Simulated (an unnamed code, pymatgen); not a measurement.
# Indexing a powder pattern

Radiation: Cu Kα (mean) X-rays, λ = 1.54184 Å. One phase. Its formula is Mg2MnCdN. Its calculated density is 4.47 g/cm³.

The pattern is calculated, not measured: kinematic powder X-ray diffraction, neutral independent atoms without anomalous dispersion, Lorentz-polarisation factor of an unpolarised beam without monochromator (pymatgen; isotropic B of 0.55 Å² (Cd), 0.69 Å² (Mn), 0.8 Å² (Mg) and 0.83 Å² (N)). Listed are lines of intensity 0.1 or more between 0° and 80°.

```tsv
2θ (°)	I
18.014	34.9
21.330	23.2
28.057	8.4
30.344	31.9
35.513	100.0
36.494	29.4
42.657	7.0
43.447	34.2
47.391	11.0
48.170	15.5
48.889	4.5
52.519	3.4
56.025	1.6
57.999	25.9
60.638	1.1
62.520	4.0
63.126	9.6
65.050	14.4
66.234	3.7
67.448	0.8
70.457	0.7
71.637	4.0
73.451	2.7
74.573	18.3
75.170	10.6
77.506	1.1
77.544	2.4
79.196	0.9
```

Q: What are the crystal system, the lattice parameters and the possible space groups?

The lines index on tetragonal axes, where 1/d² = (h² + k²)/a² + l²/c². Least squares over the listed lines gives 1/a² = 0.057626 and 1/c² = 0.041240 Å⁻².

| 2θ (°) | 1/d² obs | hkl | 1/d² calc |
| --- | --- | --- | --- |
| 18.014 | 0.04124 | 001 | 0.04124 |
| 21.330 | 0.05763 | 100 | 0.05763 |
| 28.057 | 0.09887 | 101 | 0.09887 |
| 30.344 | 0.11525 | 110 | 0.11525 |
| 35.513 | 0.15650 | 111 | 0.15649 |
| 36.494 | 0.16496 | 002 | 0.16496 |
| 42.657 | 0.22259 | 102 | 0.22259 |
| 43.447 | 0.23051 | 200 | 0.23051 |
| 47.391 | 0.27175 | 201 | 0.27175 |
| 48.170 | 0.28022 | 112 | 0.28021 |
| 48.889 | 0.28813 | 210 | 0.28813 |
| 52.519 | 0.32937 | 211 | 0.32937 |
| 56.025 | 0.37116 | 003 | 0.37116 |
| 57.999 | 0.39547 | 202 | 0.39547 |
| 60.638 | 0.42879 | 103 | 0.42879 |
| 62.520 | 0.45309 | 212 | 0.45309 |
| 63.126 | 0.46101 | 220 | 0.46101 |
| 65.050 | 0.48642 | 113 | 0.48641 |

(The table shows the first 18 lines; the rest index alike.) Cell: a = 4.1657 Å, c = 4.9242 Å; volume 85.5 Å³.

In the true structure no condition holds for general hkl: the lattice is primitive. The space group sets no further condition on zones or rows. Absences alone leave P4, P-4, P4/m, P422, P4mm, P-42m, P-4m2 and P4/mmm; intensities must choose among them.

Z = ρV/(1.6605 M) = 4.47 × 85.5/(1.6605 × 229.97) = 1.00, so Z = 1.

The pattern was computed from this structure, Mg2MnCdN, P4/mmm (no. 123):

| site | atom | x | y | z |
| --- | --- | --- | --- | --- |
| 1c | Cd | 1/2 | 1/2 | 0 |
| 1a | Mn | 0 | 0 | 0 |
| 2e | Mg | 0 | 1/2 | 1/2 |
| 1d | N | 1/2 | 1/2 | 1/2 |

The structure is made up (other elements in a known structure type) and was relaxed with DFT (PBE) in that symmetry; it need not be stable.

Run times and hardware (Mg2MnCdN), all on 4 threads of Arm Neoverse V2, shared host:

| program | run | level | atoms | k-mesh | cutoff | wall time |
| --- | --- | --- | --- | --- | --- | --- |
| pymatgen | X-ray powder pattern | – | – | – | – | 1.1 s |
| unnamed code | cell relaxation | PBE, spin-polarised | 5 | 6×6×6 | 420 eV | 33 s |

[Logs are printed without paths, hosts, clocks, repeated set-up lines and the standing remarks that a program may print on its own settings, such as how far it seeks lower states.]

[A formula made up here can match a known compound.]
